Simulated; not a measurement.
# 2H-TaSSe bilayer (AA) in a perpendicular field, part 3 of 3

What dipole does a perpendicular field induce in the 2H-TaSSe bilayer (AA)? A positive field points along +c.

Plane-wave DFT, PBE-D3(BJ), built-in PAW.

So far. Step 8 (Atoms held, field 0.3 V/Å): The dipole is 0.181 e·Å, 0.195 e·Å from its value without field. Step 9 (Response, atoms held): The induced dipole is that of a conductor 11.96 Å thick.

### Step 10. The same run with other settings

This step: plane-wave DFT, PBE-D3(BJ), built-in PAW.

A run with a changed input: it repeats the earlier run at 0.05 V/Å with scf.algorithm to density_mixing and scf.mixing.preconditioner to ldos.

input.yaml reads:

```yaml
crystal:
  lattice:
    - [3.3694173118, 0.0, 0.0]
    - [-1.6847086559, 2.918000988, 0.0]
    - [0.0, 0.0, 27.9009392857]
  atoms:
    - { symbol: Se, position: [0.3333333333, 0.6666666667, 0.3225697855] }
    - { symbol: Ta, position: [0.0, 0.0, 0.3847013083] }
    - { symbol: S, position: [0.3333333333, 0.6666666667, 0.4387621459] }
    - { symbol: Se, position: [0.3333333333, 0.6666666667, 0.5611643682] }
    - { symbol: Ta, position: [0.0, 0.0, 0.6229558158] }
    - { symbol: S, position: [0.3333333333, 0.6666666667, 0.6774302145] }
kpoints:
  mp_grid: { grid: [18, 18, 1] }
  band_path:
    path: [[0, 0, 0], [0.5, 0, 0], [0.33333333, 0.33333333, 0], [0, 0, 0]]
    npoints: 16
hamiltonian:
  xc: pbe
  dispersion: d3bj
scf:
  occupations: { method: fermi_dirac, width: 0.02585 }
  convergence: { dr2_threshold: 1.0e-10 }
  algorithm: density_mixing
  mixing: { preconditioner: ldos }
efield:
  axis: 3
  dipole_correction: true
  ramp_position: 0.97
  ramp_width: 0.06
  amplitude: 0.05
output:
  write_potential: true
  write_density: true
  volumetric_format: npy
```

Launch:

```console
$ dft run input.yaml --threads 4 --pin off --max-ram 6144MiB --backend cpu --events-out ev --progress --plain --runs-dir out
```

Numbers of over 12 decimals in the logs are rounded to 6 here.

The program printed:

```text
[...]
Crystal: 6 atoms, lattice volume = 274.321 Å³
Basis set: ecut = 420 eV, 5385 PW (Γ)
Bands: 42, of which v1, the nominal top of the filled ones, is band 35 counted from 1 (34 counted from 0)
Symmetry: 6 space group operations
[...]
k-points: 37 of 324 (time reversal used)
[...]
SCF iter   1: F=—  HF=-32615.307855 eV  |F-HF|=—  |Δ(HF+E_count)|=         —  Δρ=2.89e-2  dr2=3.03e0  ethr=3.10e-3  p=0.033 e·Å  D=2.18e-2 V/Å  ΔV_dip=-0.61 eV  dr2_dipole=5.01e-2  V_vac-E_F(+/−)=6.89/6.22 eV  ⟨swp⟩=8.0  Hψ=6504  notcnv=0
[...]
SCF iter  13: F=-32614.446649 eV  HF=-32614.446649 eV  |F-HF|=1.46e-11  |Δ(HF+E_count)|=  1.02e-10  Δρ=6.27e-8  dr2=2.40e-11  ethr=1.00e-12  p=0.018 e·Å  D=1.20e-2 V/Å  ΔV_dip=-0.33 eV  dr2_dipole=8.11e-12  V_vac-E_F(+/−)=6.06/5.12 eV  ⟨swp⟩=11.5  Hψ=5336  notcnv=0
SCF 1 converged in 13 iterations: F = -32614.446649 eV  dr2 = 2.40e-11
[...]
SCF converged after 13 iterations
Free energy (F): -32614.446649 eV
[...]
Internal energy: -32614.435434 eV  (E = F + TS)
E sigma→0 (E₀):  -32614.441042 eV
Entropy (-TS):   -0.011216 eV (-1.869 meV/atom)
Fermi energy:    1.658066 eV
Dipole field:    D = 0.011954 V/Å  (p = 0.018122 e·Å, saw-weighted, corrected)
Work function:   not extracted (applied field tilts the vacuum); planar V_es + V_field profile in the machine report
[...]
--- Band table (eV; the first three rows and the last of 37) ---
  k-point 0: bands = [... 31 lower, 0.7855, 0.8223, 0.8223, 2.3465, 2.8564, 4.8864, 4.8864, 4.9464, ... 3 higher]
  k-point 1: bands = [... 31 lower, 0.7239, 0.7629, 0.8282, 2.3238, 2.7929, 4.7853, 4.8266, 4.9241, ... 3 higher]
  k-point 2: bands = [... 31 lower, 0.5731, 0.6189, 0.8302, 2.2313, 2.5936, 4.4896, 4.6297, 4.8418, ... 3 higher]
  k-point 36: bands = [... 31 lower, -1.1062, -0.4182, 0.1492, 2.2557, 2.3195, 3.9516, 3.9697, 5.3475, ... 3 higher]
```

The job ended after 20 s (4 threads of Intel Xeon Platinum 8259CL at 2.50GHz (Skylake/Cascade Lake), shared host; peak memory 0.97 GiB; 76 s of CPU time).

Numbers from this step:

| Item | Value |
| --- | --- |
| energy at zero smearing | -32614.4410 eV |
| dipole along the normal | 0.01812 e·Å |

The electronic bands at the labelled points (eV, zero at the Fermi level):

| point | band 31 | band 32 | band 33 | band 34 | band 35 | band 36 | band 37 | band 38 |
| --- | --- | --- | --- | --- | --- | --- | --- | --- |
| Γ | -0.87 | -0.87 | -0.84 | -0.84 | 0.69 | 1.20 | 3.23 | 3.23 |
| halfway | -1.65 | -1.28 | -1.23 | -1.07 | -0.10 | 0.03 | 2.58 | 2.92 |
| M | -1.94 | -1.35 | -0.99 | -0.93 | -0.42 | -0.22 | 3.44 | 3.46 |
| halfway | -2.43 | -2.33 | -1.91 | -1.36 | 0.13 | 0.24 | 3.00 | 3.03 |
| K | -2.90 | -2.76 | -2.08 | -1.51 | 0.60 | 0.66 | 2.29 | 2.31 |
| halfway | -1.81 | -1.77 | -1.27 | -0.87 | -0.08 | 0.00 | 2.36 | 2.67 |
| Γ | -0.87 | -0.87 | -0.84 | -0.84 | 0.69 | 1.20 | 3.23 | 3.23 |

| quantity | this run | earlier run | difference |
| --- | --- | --- | --- |
| dipole along the normal (e·Å) | 0.01812 | 0.01812 | 0 |

The dipole moves by under 0.5 % or 5e-5 e·Å.

Of the bands kept, 2 cross the Fermi level on this path.

### Step 11. A changed input: efield.ramp_width = 0.04

Another changed input: it repeats the earlier run at 0.05 V/Å with efield.ramp_width from 0.06 to 0.04.

input.yaml, as its differences from that of step 10:

```diff
@@ -23,4 +23,2 @@
   convergence: { dr2_threshold: 1.0e-10 }
-  algorithm: density_mixing
-  mixing: { preconditioner: ldos }
 efield:
@@ -29,3 +27,3 @@
   ramp_position: 0.97
-  ramp_width: 0.06
+  ramp_width: 0.04
   amplitude: 0.05
```

The program printed:

```text
[...]
Crystal: 6 atoms, lattice volume = 274.321 Å³
Basis set: ecut = 420 eV, 5385 PW (Γ)
Bands: 42, of which v1, the nominal top of the filled ones, is band 35 counted from 1 (34 counted from 0)
Symmetry: 6 space group operations
[...]
k-points: 37 of 324 (time reversal used)
[...]
SCF iter   1: F=—  HF=-32615.308179 eV  |F-HF|=—  |Δ(HF+E_count)|=         —  Δρ=2.89e-2  dr2=3.03e0  ethr=3.10e-3  p=0.033 e·Å  D=2.18e-2 V/Å  ΔV_dip=-0.61 eV  dr2_dipole=5.03e-2  V_vac-E_F(+/−)=6.89/6.19 eV  ⟨swp⟩=8.0  Hψ=6496  notcnv=0
[...]
SCF iter  13: F=-32614.446649 eV  HF=-32614.446649 eV  |F-HF|=2.55e-11  |Δ(HF+E_count)|=  8.73e-11  Δρ=6.34e-8  dr2=2.42e-11  ethr=1.00e-12  p=0.018 e·Å  D=1.20e-2 V/Å  ΔV_dip=-0.33 eV  dr2_dipole=8.05e-12  V_vac-E_F(+/−)=6.06/5.09 eV  ⟨swp⟩=11.5  Hψ=5400  notcnv=0
SCF 1 converged in 13 iterations: F = -32614.446649 eV  dr2 = 2.42e-11
[...]
SCF converged after 13 iterations
Free energy (F): -32614.446649 eV
[...]
Internal energy: -32614.435434 eV  (E = F + TS)
E sigma→0 (E₀):  -32614.441042 eV
Entropy (-TS):   -0.011216 eV (-1.869 meV/atom)
Fermi energy:    1.668682 eV
Dipole field:    D = 0.011955 V/Å  (p = 0.018123 e·Å, saw-weighted, corrected)
Work function:   not extracted (applied field tilts the vacuum); planar V_es + V_field profile in the machine report
[...]
--- Band table (eV; the first three rows and the last of 37) ---
  k-point 0: bands = [... 31 lower, 0.7961, 0.8329, 0.8329, 2.3571, 2.8671, 4.8970, 4.8970, 4.9570, ... 3 higher]
  k-point 1: bands = [... 31 lower, 0.7345, 0.7735, 0.8388, 2.3344, 2.8035, 4.7959, 4.8372, 4.9347, ... 3 higher]
  k-point 2: bands = [... 31 lower, 0.5838, 0.6295, 0.8408, 2.2419, 2.6042, 4.5002, 4.6403, 4.8524, ... 3 higher]
  k-point 36: bands = [... 31 lower, -1.0956, -0.4076, 0.1598, 2.2663, 2.3301, 3.9623, 3.9803, 5.3582, ... 3 higher]
```

It took 19 s on 4 threads; peak memory 0.96 GiB.

Electronic bands along the path, in eV, zero at the Fermi level:

(Unchanged from step 10.)

| quantity | this run | earlier run | difference |
| --- | --- | --- | --- |
| dipole along the normal (e·Å) | 0.01812 | 0.01812 | 1.2e-6 |

The dipole moves by under 0.5 % or 5e-5 e·Å.

Of the bands kept, 2 cross the Fermi level on this path.

### Step 12. Outcome

- gap without field: none
- work function, upper face: 5.74 eV
- step between the vacuum levels: 0.264 eV
- equivalent conductor thickness, atoms held: 12.0 Å

What this shows: The induced dipole equals that of a perfect conductor 11.96 Å thick, while the outer atoms lie 9.90 Å apart. The two faces differ: the vacuum level above lies 0.26 eV higher than the one below. There is no gap over 0.03 eV, with or without the field. The first relaxation ran with spin and lost its moment, and the later runs have none; other magnetic states were not tried. Spin-orbit coupling is left out, which matters for the bands of elements this heavy.

[Logs are printed without paths, hosts, clocks, repeated set-up lines and the standing remarks that a program may print on its own settings, such as how far it seeks lower states.]

[Hosts, paths, dates, database ids (printed as entryN), source tags and the programs' standing remarks are cut or masked in the printed files.]

[Maps of the electrostatic potential energy from the program leave out the sawtooth potential of an applied field or a dipole correction, so their vacuum need not be flat; planar profiles and work functions include it.]
